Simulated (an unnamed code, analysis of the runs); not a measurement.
# From contact to tunnelling in a linear Si chain, part 3 of 4

Wanted: the passage from contact to tunnelling in a linear Si chain.

unnamed code; DFT PBE, plane waves, PAW; relaxation of a chain's period (the session's first sound run).

So far, conductance of the junction (G₀): step 4 (transmission between the leads, stretch of the bond -0.2 Å) 2.88; step 5 (stretch of the bond 0.3 Å) 2.71.

### Step 7. Transmission between the leads, stretch of the bond 0.7 Å

This step: DFT PBE, plane waves, PAW; transmission of a junction in a chain (unnamed code).

The bond is now opened by 0.7 Å, the other bonds kept.

The cell differs from the one that the last finished run ended in (c 33.665 → 34.065 Å).

Contents of input.yaml:

```yaml
crystal:
  lattice:
    - [7.5, 0.0, 0.0]
    - [0.0, 7.5, 0.0]
    - [0.0, 0.0, 34.0653665572]
  atoms:
    - { symbol: Si, position: [0.5, 0.5, 0.0] }
    - { symbol: Si, position: [0.5, 0.5, 0.065296751] }
    - { symbol: Si, position: [0.5, 0.5, 0.130593503] }
    - { symbol: Si, position: [0.5, 0.5, 0.195890254] }
    - { symbol: Si, position: [0.5, 0.5, 0.261187005] }
    - { symbol: Si, position: [0.5, 0.5, 0.326483757] }
    - { symbol: Si, position: [0.5, 0.5, 0.391780508] }
    - { symbol: Si, position: [0.5, 0.5, 0.477625989] }
    - { symbol: Si, position: [0.5, 0.5, 0.54292274] }
    - { symbol: Si, position: [0.5, 0.5, 0.608219492] }
    - { symbol: Si, position: [0.5, 0.5, 0.673516243] }
    - { symbol: Si, position: [0.5, 0.5, 0.738812995] }
    - { symbol: Si, position: [0.5, 0.5, 0.804109746] }
    - { symbol: Si, position: [0.5, 0.5, 0.869406497] }
    - { symbol: Si, position: [0.5, 0.5, 0.934703249] }
kpoints:
  mp_grid: { grid: [1, 1, 4] }
scf:
  occupations: { method: fermi_dirac, width: 0.05 }
hamiltonian:
  xc: pbe
output:
  transmission:
    e_range: [-2, 2]
    de: 0.035
    kmesh: [1, 1]
    reduced_basis: true
    leads: [[14, 0]]
  dos: { projected: true, e_range: [-4, 3] }
  write_potential: true
  write_density: true
  volumetric_format: npy
```

Started as:

```sh
$ dft run input.yaml --threads 4 --pin off --max-ram 8192MiB --backend cpu --events-out ev --progress --plain --runs-dir out
```

Numbers of over 12 decimals in the logs are rounded to 6 here.

The program printed:

```text
[...]
Crystal: 15 atoms, lattice volume = 1916.177 Å³
Basis set: ecut = 420 eV, 37489 PW (Γ)
Bands: 45, of which v1, the nominal top of the filled ones, is band 30 counted from 1 (29 counted from 0)
Symmetry: 16 space group operations
[...]
k-points: 3 of 4
[...]
basis      : 497 plane waves across, 43 finite elements along
  points     : 1, standing for a mesh of 1 x 1
[...]
filled         : 11.7 meV over the level at which it is neutral
    channels       : 3.000000e0 a spin
[...]
junction   : crystal 0 to crystal 0, -1.81 to 30.03 Å
    transmission   : 1.754040e0 a spin
[...]
conductance    : 2.4105e14 S/m² at 300 K (2.4101e14 on every other energy)
[...]
resistance     : 1.7286e-3 Ω µm² beyond half of each lead's own
[key lines of the parts left out:]
SCF converged after 9 iterations
Free energy (F): -9506.178244 eV
Fermi energy:    -3.291474 eV
```

Wall time 34 s (4 threads of Arm Neoverse V1, shared host); peak memory 2.2 GiB; 2.1 min of CPU time.

Transmission, one spin against energy, zero at the Fermi level:

| energy (eV) | transmission, one spin |
| --- | --- |
| -2.000 | 0 |
| -1.895 | 0 |
| -1.790 | 0 |
| -1.685 | 0 |
| -1.615 | 0 |
| -1.510 | 0 |
| -1.405 | 0 |
| -1.300 | 0 |
| -1.195 | 0.0773 |
| -1.090 | 0.206 |
| -0.985 | 0.434 |
| -0.915 | 0.584 |
| -0.810 | 0.772 |
| -0.705 | 0.918 |
| -0.600 | 1.06 |
| -0.495 | 1.21 |
| -0.390 | 1.39 |
| -0.285 | 1.55 |
| -0.215 | 1.64 |
| -0.110 | 1.73 |
| -0.005 | 1.75 |
| 0.100 | 1.74 |
| 0.205 | 1.70 |
| 0.310 | 1.66 |
| 0.415 | 1.62 |
| 0.485 | 1.60 |
| 0.590 | 1.58 |
| 0.695 | 1.56 |
| 0.800 | 1.56 |
| 0.905 | 1.56 |
| 1.010 | 1.56 |
| 1.115 | 1.57 |
| 1.185 | 1.58 |
| 1.290 | 1.60 |
| 1.395 | 1.62 |
| 1.500 | 1.64 |
| 1.605 | 1.66 |
| 1.710 | 1.68 |
| 1.815 | 1.70 |
| 1.885 | 1.71 |

The conductance is 1.75 G₀, with 3 channels a spin open in the lead. The conductance is 0.65 times that of the last run that gave one. The lead's Hamiltonian steps by 10.9 meV, which the program lets pass, though it counts in the error estimate.

### Step 8. Transmission, stretch of the bond 1.2 Å

The bond is now opened by 1.2 Å, the other bonds kept.

The cell differs from the one that the last finished run ended in (c 34.065 → 34.565 Å).

input.yaml, the sections that differ from step 7:

```yaml
crystal:
  lattice:
    - [7.5, 0.0, 0.0]
    - [0.0, 7.5, 0.0]
    - [0.0, 0.0, 34.5653665572]
  atoms:
    - { symbol: Si, position: [0.5, 0.5, 0.0] }
    - { symbol: Si, position: [0.5, 0.5, 0.064352211] }
    - { symbol: Si, position: [0.5, 0.5, 0.128704422] }
    - { symbol: Si, position: [0.5, 0.5, 0.193056634] }
    - { symbol: Si, position: [0.5, 0.5, 0.257408845] }
    - { symbol: Si, position: [0.5, 0.5, 0.321761056] }
    - { symbol: Si, position: [0.5, 0.5, 0.386113267] }
    - { symbol: Si, position: [0.5, 0.5, 0.48518231] }
    - { symbol: Si, position: [0.5, 0.5, 0.549534521] }
    - { symbol: Si, position: [0.5, 0.5, 0.613886733] }
    - { symbol: Si, position: [0.5, 0.5, 0.678238944] }
    - { symbol: Si, position: [0.5, 0.5, 0.742591155] }
    - { symbol: Si, position: [0.5, 0.5, 0.806943366] }
    - { symbol: Si, position: [0.5, 0.5, 0.871295578] }
    - { symbol: Si, position: [0.5, 0.5, 0.935647789] }
# kpoints, scf, hamiltonian, output: as in step 7
```

The program printed:

```text
[...]
Crystal: 15 atoms, lattice volume = 1944.302 Å³
Basis set: ecut = 420 eV, 38051 PW (Γ)
Bands: 45, of which v1, the nominal top of the filled ones, is band 30 counted from 1 (29 counted from 0)
Symmetry: 16 space group operations
[...]
k-points: 3 of 4
[...]
basis      : 497 plane waves across, 43 finite elements along
  points     : 1, standing for a mesh of 1 x 1
[...]
filled         : 21.5 meV over the level at which it is neutral
    channels       : 3.000000e0 a spin
[...]
junction   : crystal 0 to crystal 0, -1.81 to 30.53 Å
    transmission   : 6.937439e-1 a spin
[...]
conductance    : 9.5152e13 S/m² at 300 K (9.5128e13 on every other energy)
[...]
resistance     : 8.0896e-3 Ω µm² beyond half of each lead's own
[key lines of the parts left out:]
SCF converged after 11 iterations
Free energy (F): -9506.002154 eV
Fermi energy:    -3.293568 eV
```

Elapsed: 34 s, on 4 threads; peak memory 2.2 GiB; 2.1 min of CPU time.

Transmission, one spin against energy, zero at the Fermi level:

| energy (eV) | transmission, one spin |
| --- | --- |
| -2.000 | 0 |
| -1.790 | 0 |
| -1.615 | 0 |
| -1.405 | 0 |
| -1.195 | 0.0149 |
| -0.985 | 0.111 |
| -0.810 | 0.212 |
| -0.600 | 0.312 |
| -0.390 | 0.454 |
| -0.215 | 0.606 |
| -0.005 | 0.694 |
| 0.205 | 0.662 |
| 0.415 | 0.620 |
| 0.590 | 0.606 |
| 0.800 | 0.608 |
| 1.010 | 0.624 |
| 1.185 | 0.645 |
| 1.395 | 0.679 |
| 1.605 | 0.719 |
| 1.815 | 0.762 |

The conductance is 0.691 G₀, with 3 channels a spin open in the lead. The conductance is 0.39 times that of the last run that gave one. The lead's Hamiltonian steps by 17.6 meV, which the program lets pass, though it counts in the error estimate.

### Step 9. The open system, stretch of the bond 1.8 Å

The bond is now opened by 1.8 Å, the other bonds kept.

The cell differs from the one that the last finished run ended in (c 34.565 → 35.165 Å).

Contents of input.yaml:

```yaml
crystal:
  lattice:
    - [7.5, 0.0, 0.0]
    - [0.0, 7.5, 0.0]
    - [0.0, 0.0, 35.1653665572]
  atoms:
    - { symbol: Si, position: [0.5, 0.5, 0.0] }
    - { symbol: Si, position: [0.5, 0.5, 0.063254218] }
    - { symbol: Si, position: [0.5, 0.5, 0.126508436] }
    - { symbol: Si, position: [0.5, 0.5, 0.189762655] }
    - { symbol: Si, position: [0.5, 0.5, 0.253016873] }
    - { symbol: Si, position: [0.5, 0.5, 0.316271091] }
    - { symbol: Si, position: [0.5, 0.5, 0.379525309] }
    - { symbol: Si, position: [0.5, 0.5, 0.493966254] }
    - { symbol: Si, position: [0.5, 0.5, 0.557220472] }
    - { symbol: Si, position: [0.5, 0.5, 0.620474691] }
    - { symbol: Si, position: [0.5, 0.5, 0.683728909] }
    - { symbol: Si, position: [0.5, 0.5, 0.746983127] }
    - { symbol: Si, position: [0.5, 0.5, 0.810237345] }
    - { symbol: Si, position: [0.5, 0.5, 0.873491564] }
    - { symbol: Si, position: [0.5, 0.5, 0.936745782] }
kpoints:
  mp_grid: { grid: [1, 1, 4] }
scf:
  occupations: { method: fermi_dirac, width: 0.05 }
hamiltonian:
  xc: pbe
output:
  transmission:
    e_range: [-2, 2]
    de: 0.035
    kmesh: [1, 1]
    reduced_basis: true
    leads: [[14, 0]]
  dos: { projected: true, e_range: [-4, 3] }
  write_potential: true
  write_density: true
  volumetric_format: npy
  elf: true
```

The program printed:

```text
[...]
Crystal: 15 atoms, lattice volume = 1978.052 Å³
Basis set: ecut = 420 eV, 38709 PW (Γ)
Bands: 45, of which v1, the nominal top of the filled ones, is band 30 counted from 1 (29 counted from 0)
Symmetry: 16 space group operations
[...]
k-points: 3 of 4
[...]
basis      : 497 plane waves across, 44 finite elements along
  points     : 1, standing for a mesh of 1 x 1
[...]
filled         : 25.2 meV over the level at which it is neutral
    channels       : 3.000000e0 a spin
[...]
junction   : crystal 0 to crystal 0, -1.81 to 31.13 Å
    transmission   : 1.751107e-1 a spin
[...]
conductance    : 2.4031e13 S/m² at 300 K (2.4027e13 on every other energy)
[...]
resistance     : 3.9193e-2 Ω µm² beyond half of each lead's own
[key lines of the parts left out:]
SCF converged after 12 iterations
Free energy (F): -9505.919449 eV
Fermi energy:    -3.308379 eV
```

The job ended after 35 s (4 threads; peak memory 2.2 GiB).

The conductance is 0.174 G₀, with 3 channels a spin open in the lead. The conductance is 0.25 times that of the last run that gave one. The lead's Hamiltonian steps by 18.6 meV, which the program lets pass, though it counts in the error estimate.

### Step 10. Landauer integrals

This step: Landauer integrals over the computed T(E), interpolated linearly between its energies (analysis of the runs above).

Numbers from this step:

```yaml
conductance_at_300_k_interpolated_from_t_e: 0.1744 G₀
thermopower_at_300_k: -1.794 μV/K
lorenz_number_over_l0: 0.9846
```

T(E) held rigid; rough near sharp steps of T(E). Conductance at 300 K against shift of the leads' level:

| shift of the leads' level (eV) | conductance at 300 K (G₀) |
| --- | --- |
| -1.35 | 9.2e-4 |
| -1.25 | 0.00280 |
| -1.20 | 0.00311 |
| -1.10 | 0.0101 |
| -1.05 | 0.0163 |
| -0.95 | 0.0297 |
| -0.85 | 0.0430 |
| -0.80 | 0.0492 |
| -0.70 | 0.0611 |
| -0.60 | 0.0733 |
| -0.55 | 0.0801 |
| -0.45 | 0.0962 |
| -0.40 | 0.106 |
| -0.30 | 0.127 |
| -0.20 | 0.149 |
| -0.15 | 0.159 |
| -0.05 | 0.171 |
| 0.05 | 0.176 |
| 0.10 | 0.175 |
| 0.20 | 0.173 |
| 0.25 | 0.171 |
| 0.35 | 0.169 |
| 0.45 | 0.168 |
| 0.50 | 0.168 |
| 0.60 | 0.170 |
| 0.70 | 0.173 |
| 0.75 | 0.175 |
| 0.85 | 0.180 |
| 0.90 | 0.182 |
| 1.00 | 0.188 |
| 1.10 | 0.195 |
| 1.15 | 0.199 |
| 1.25 | 0.207 |
| 1.35 | 0.216 |
| 1.40 | 0.221 |
| 1.50 | 0.231 |
| 1.55 | 0.237 |
| 1.65 | 0.248 |

T(E) held rigid; rough near sharp steps of T(E). The thermopower at 300 K by shift of the leads' level:

| shift of the leads' level (eV) | thermopower at 300 K (μV/K) |
| --- | --- |
| -1.35 | -182 |
| -1.25 | -15.0 |
| -1.15 | -98.0 |
| -1.05 | -57.3 |
| -0.95 | -33.2 |
| -0.85 | -21.8 |
| -0.75 | -15.7 |
| -0.65 | -13.3 |
| -0.50 | -13.4 |
| -0.40 | -13.8 |
| -0.30 | -12.9 |
| -0.20 | -9.86 |
| -0.10 | -5.63 |
| 0.00 | -1.79 |
| 0.10 | 0.531 |
| 0.20 | 1.29 |
| 0.30 | 1.05 |
| 0.40 | 0.374 |
| 0.50 | -0.366 |
| 0.60 | -1.02 |
| 0.70 | -1.54 |
| 0.80 | -1.95 |
| 0.95 | -2.42 |
| 1.05 | -2.66 |
| 1.15 | -2.87 |
| 1.25 | -3.05 |
| 1.35 | -3.19 |
| 1.45 | -3.28 |
| 1.55 | -3.33 |
| 1.65 | -3.33 |

The two levels move by half the bias each and T(E) is held rigid. Table of current from the zero-bias T(E) by bias:

| bias (V) | current from the zero-bias T(E) (μA) |
| --- | --- |
| 0.000 | 0 |
| 0.100 | 1.35 |
| 0.200 | 2.68 |
| 0.300 | 3.99 |
| 0.400 | 5.26 |
| 0.500 | 6.48 |
| 0.600 | 7.66 |
| 0.700 | 8.79 |
| 0.800 | 9.87 |
| 0.900 | 10.9 |
| 1.000 | 11.9 |
| 1.100 | 12.9 |
| 1.200 | 13.8 |
| 1.300 | 14.8 |
| 1.400 | 15.7 |
| 1.500 | 16.6 |
| 1.600 | 17.5 |
| 1.700 | 18.3 |
| 1.800 | 19.2 |
| 1.900 | 20.0 |
| 2.000 | 20.9 |

The thermopower is -1.79 μV/K. The Lorenz ratio is 0.98, where the Wiedemann-Franz law gives 1. Moving the level by up to 0.1 eV either way gives -5.6 to 0.53 μV/K.

### Step 11. Transmission, stretch of the bond 2.5 Å

This step: DFT PBE, plane waves, PAW; transmission of a junction in a chain (unnamed code).

The bond is now opened by 2.5 Å, the other bonds kept.

The cell differs from the one that the last finished run ended in (c 35.165 → 35.865 Å).

Contents of input.yaml:

```yaml
crystal:
  lattice:
    - [7.5, 0.0, 0.0]
    - [0.0, 7.5, 0.0]
    - [0.0, 0.0, 35.8653665572]
  atoms:
    - { symbol: Si, position: [0.5, 0.5, 0.0] }
    - { symbol: Si, position: [0.5, 0.5, 0.062019658] }
    - { symbol: Si, position: [0.5, 0.5, 0.124039316] }
    - { symbol: Si, position: [0.5, 0.5, 0.186058974] }
    - { symbol: Si, position: [0.5, 0.5, 0.248078632] }
    - { symbol: Si, position: [0.5, 0.5, 0.31009829] }
    - { symbol: Si, position: [0.5, 0.5, 0.372117948] }
    - { symbol: Si, position: [0.5, 0.5, 0.503842735] }
    - { symbol: Si, position: [0.5, 0.5, 0.565862394] }
    - { symbol: Si, position: [0.5, 0.5, 0.627882052] }
    - { symbol: Si, position: [0.5, 0.5, 0.68990171] }
    - { symbol: Si, position: [0.5, 0.5, 0.751921368] }
    - { symbol: Si, position: [0.5, 0.5, 0.813941026] }
    - { symbol: Si, position: [0.5, 0.5, 0.875960684] }
    - { symbol: Si, position: [0.5, 0.5, 0.937980342] }
kpoints:
  mp_grid: { grid: [1, 1, 4] }
scf:
  occupations: { method: fermi_dirac, width: 0.05 }
hamiltonian:
  xc: pbe
output:
  transmission:
    e_range: [-2, 2]
    de: 0.035
    kmesh: [1, 1]
    reduced_basis: true
    leads: [[14, 0]]
  dos: { projected: true, e_range: [-4, 3] }
  write_potential: true
  write_density: true
  volumetric_format: npy
```

The program printed:

```text
[...]
Crystal: 15 atoms, lattice volume = 2017.427 Å³
Basis set: ecut = 420 eV, 39423 PW (Γ)
Bands: 45, of which v1, the nominal top of the filled ones, is band 30 counted from 1 (29 counted from 0)
Symmetry: 16 space group operations
[...]
k-points: 3 of 4
[...]
basis      : 497 plane waves across, 45 finite elements along
  points     : 1, standing for a mesh of 1 x 1
[...]
filled         : 26.2 meV over the level at which it is neutral
    channels       : 3.000000e0 a spin
[...]
junction   : crystal 0 to crystal 0, -1.81 to 31.83 Å
    transmission   : 3.248843e-2 a spin
[...]
conductance    : 4.4676e12 S/m² at 300 K (4.4677e12 on every other energy)
[...]
resistance     : 2.2141e-1 Ω µm² beyond half of each lead's own
[key lines of the parts left out:]
SCF converged after 12 iterations
Free energy (F): -9505.885873 eV
Fermi energy:    -3.330890 eV
```

Wall time 34 s (4 threads); peak memory 2.3 GiB.

The conductance is 0.0324 G₀, with 3 channels a spin open in the lead. The conductance is 0.19 times that of the last run that gave one. The lead's Hamiltonian steps by 17.3 meV, which the program lets pass, though it counts in the error estimate.

### Step 12. Transmission between the leads, stretch of the bond 3.3 Å

The bond is now opened by 3.3 Å, the other bonds kept.

The cell differs from the one that the last finished run ended in (c 35.865 → 36.665 Å).

input.yaml, the sections that differ from step 11:

```yaml
crystal:
  lattice:
    - [7.5, 0.0, 0.0]
    - [0.0, 7.5, 0.0]
    - [0.0, 0.0, 36.6653665572]
  atoms:
    - { symbol: Si, position: [0.5, 0.5, 0.0] }
    - { symbol: Si, position: [0.5, 0.5, 0.060666454] }
    - { symbol: Si, position: [0.5, 0.5, 0.121332908] }
    - { symbol: Si, position: [0.5, 0.5, 0.181999362] }
    - { symbol: Si, position: [0.5, 0.5, 0.242665816] }
    - { symbol: Si, position: [0.5, 0.5, 0.30333227] }
    - { symbol: Si, position: [0.5, 0.5, 0.363998723] }
    - { symbol: Si, position: [0.5, 0.5, 0.514668369] }
    - { symbol: Si, position: [0.5, 0.5, 0.575334823] }
    - { symbol: Si, position: [0.5, 0.5, 0.636001277] }
    - { symbol: Si, position: [0.5, 0.5, 0.69666773] }
    - { symbol: Si, position: [0.5, 0.5, 0.757334184] }
    - { symbol: Si, position: [0.5, 0.5, 0.818000638] }
    - { symbol: Si, position: [0.5, 0.5, 0.878667092] }
    - { symbol: Si, position: [0.5, 0.5, 0.939333546] }
# kpoints, scf, hamiltonian, output: as in step 11
```

The program printed:

```text
[...]
Crystal: 15 atoms, lattice volume = 2062.427 Å³
Basis set: ecut = 420 eV, 40251 PW (Γ)
Bands: 45, of which v1, the nominal top of the filled ones, is band 30 counted from 1 (29 counted from 0)
Symmetry: 16 space group operations
[...]
k-points: 3 of 4
[...]
basis      : 497 plane waves across, 46 finite elements along
  points     : 1, standing for a mesh of 1 x 1
[...]
filled         : 26.4 meV over the level at which it is neutral
    channels       : 3.000000e0 a spin
[...]
junction   : crystal 0 to crystal 0, -1.81 to 32.63 Å
    transmission   : 4.792624e-3 a spin
[...]
conductance    : 6.6071e11 S/m² at 300 K (6.6088e11 on every other energy)
[...]
resistance     : 1.5111e0 Ω µm² beyond half of each lead's own
[key lines of the parts left out:]
SCF converged after 12 iterations
Free energy (F): -9505.873720 eV
Fermi energy:    -3.358130 eV
```

Wall time 35 s (4 threads); peak memory 2.3 GiB.

The conductance is 0.00480 G₀, with 3 channels a spin open in the lead. The conductance is 0.15 times that of the last run that gave one. The lead's Hamiltonian steps by 16.7 meV, which the program lets pass, though it counts in the error estimate.

### Step 13. Transmission, stretch of the bond 4.2 Å

The bond is now opened by 4.2 Å, the other bonds kept.

The cell differs from the one that the last finished run ended in (c 36.665 → 37.565 Å).

input.yaml, the sections that differ from step 12:

```yaml
crystal:
  lattice:
    - [7.5, 0.0, 0.0]
    - [0.0, 7.5, 0.0]
    - [0.0, 0.0, 37.5653665572]
  atoms:
    - { symbol: Si, position: [0.5, 0.5, 0.0] }
    - { symbol: Si, position: [0.5, 0.5, 0.059212993] }
    - { symbol: Si, position: [0.5, 0.5, 0.118425985] }
    - { symbol: Si, position: [0.5, 0.5, 0.177638978] }
    - { symbol: Si, position: [0.5, 0.5, 0.23685197] }
    - { symbol: Si, position: [0.5, 0.5, 0.296064963] }
    - { symbol: Si, position: [0.5, 0.5, 0.355277955] }
    - { symbol: Si, position: [0.5, 0.5, 0.52629606] }
    - { symbol: Si, position: [0.5, 0.5, 0.585509052] }
    - { symbol: Si, position: [0.5, 0.5, 0.644722045] }
    - { symbol: Si, position: [0.5, 0.5, 0.703935037] }
    - { symbol: Si, position: [0.5, 0.5, 0.76314803] }
    - { symbol: Si, position: [0.5, 0.5, 0.822361022] }
    - { symbol: Si, position: [0.5, 0.5, 0.881574015] }
    - { symbol: Si, position: [0.5, 0.5, 0.940787007] }
# kpoints, scf, hamiltonian, output: as in step 12
```

The program printed:

```text
[...]
Crystal: 15 atoms, lattice volume = 2113.052 Å³
Basis set: ecut = 420 eV, 41389 PW (Γ)
Bands: 45, of which v1, the nominal top of the filled ones, is band 30 counted from 1 (29 counted from 0)
Symmetry: 16 space group operations
[...]
k-points: 3 of 4
[...]
basis      : 497 plane waves across, 47 finite elements along
  points     : 1, standing for a mesh of 1 x 1
[...]
filled         : 26.4 meV over the level at which it is neutral
    channels       : 3.000000e0 a spin
[...]
junction   : crystal 0 to crystal 0, -1.81 to 33.53 Å
    transmission   : 5.679588e-4 a spin
[...]
conductance    : 7.8516e10 S/m² at 300 K (7.8557e10 on every other energy)
[...]
resistance     : 1.2734e1 Ω µm² beyond half of each lead's own
[key lines of the parts left out:]
SCF converged after 12 iterations
Free energy (F): -9505.869512 eV
Fermi energy:    -3.388537 eV
```

Run time: 36 s. Hardware: 4 threads; peak memory 2.4 GiB; 2.2 min of CPU time.

The transmission, one spin by energy, zero at the Fermi level:

energy (eV), transmission, one spin and a bar:
```
   -2.000    0.00000 
   -1.790    0.00000 
   -1.615    0.00000 
   -1.405    0.00000 
   -1.195    0.00000 
   -0.985    0.00006 
   -0.810    0.00013 #
   -0.600    0.00021 ##
   -0.390    0.00032 ##
   -0.215    0.00043 ###
   -0.005    0.00057 ####
    0.205    0.00068 #####
    0.415    0.00081 ######
    0.590    0.00096 #######
    0.800    0.00119 #########
    1.010    0.00151 ###########
    1.185    0.00185 #############
    1.395    0.00241 #################
    1.605    0.00316 #######################
    1.815    0.00418 ##############################
```

The conductance is 5.7e-4 G₀, with 3 channels a spin open in the lead. The conductance is 0.12 times that of the last run that gave one. The lead's Hamiltonian steps by 16.4 meV, which the program lets pass, though it counts in the error estimate.

(Continued in part 4 of 4.)

[Logs are printed without paths, hosts, clocks, repeated set-up lines and the standing remarks that a program may print on its own settings, such as how far it seeks lower states.]

[Hosts, paths, dates, database ids (printed as entryN), source tags and the programs' standing remarks are cut or masked in the printed files.]
